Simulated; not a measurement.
### Simulated STM of CH3 on Al(111), hcp site

The cell holds 31 atoms: 27 Al, 1 C and 3 H. Cell: a = 8.591 Å, b = 8.591 Å, c = 23.127 Å, α = 90.0°, β = 90.0°, γ = 60.0°. Vacuum lies along c.

- method: plane-wave DFT, PBE-D3(BJ), built-in PAW; Tersoff-Hamann images (and 1 further level or step)
- program: unnamed code
- settings of one run: cutoff 600 eV, 12×12×1 k-mesh, Fermi-Dirac occupations, smearing width 0.05 eV, surface CH3 on Al(111), hcp site, biases (-0.3, -1, -2, 0.3, 1, 2) V, heights (3, 5) Å
- cost: 4 runs, 11 min in all on 4 threads of Arm Neoverse V2, shared host (the runs of this entry)
- notes: The program’s warnings: slots ram shed and xc potential rough in thin density. The in-plane cell was held at the value typed in, not relaxed.
- work function: 3.66 eV
- filled states, sample bias -0.3 V, setpoint the mean density at 3 Å: corrugation 2.0 Å, highest over C
- filled states, sample bias -0.3 V, setpoint the mean density at 5 Å: corrugation 1.9 Å, highest over C
- filled states, sample bias -1 V, setpoint the mean density at 3 Å: corrugation 1.8 Å, highest over C
- filled states, sample bias -1 V, setpoint the mean density at 5 Å: corrugation 1.7 Å, highest over C
- filled states, sample bias -2 V, setpoint the mean density at 3 Å: corrugation 1.6 Å, highest over C
- filled states, sample bias -2 V, setpoint the mean density at 5 Å: corrugation 1.5 Å, highest over C
- empty states, sample bias +0.3 V, setpoint the mean density at 3 Å: corrugation 1.7 Å, highest over C
- empty states, sample bias +0.3 V, setpoint the mean density at 5 Å: corrugation 1.7 Å, highest over C
- empty states, sample bias +1 V, setpoint the mean density at 3 Å: corrugation 0.49 Å, highest over C
- empty states, sample bias +1 V, setpoint the mean density at 5 Å: corrugation 0.24 Å, highest over C
- empty states, sample bias +2 V, setpoint the mean density at 3 Å: corrugation 0.61 Å, highest over C
- empty states, sample bias +2 V, setpoint the mean density at 5 Å: corrugation 0.48 Å, highest over C

The bright spots lie over C in the filled states and over C in the empty states, with corrugations from 0.24 to 2.0 Å. Atoms moved by up to 1.3 Å in the relaxation, so the end structure is to be read from its coordinates and not from the name.

[Hosts, paths, dates, database ids (printed as entryN), source tags and the programs' standing remarks are cut or masked in the printed files.]
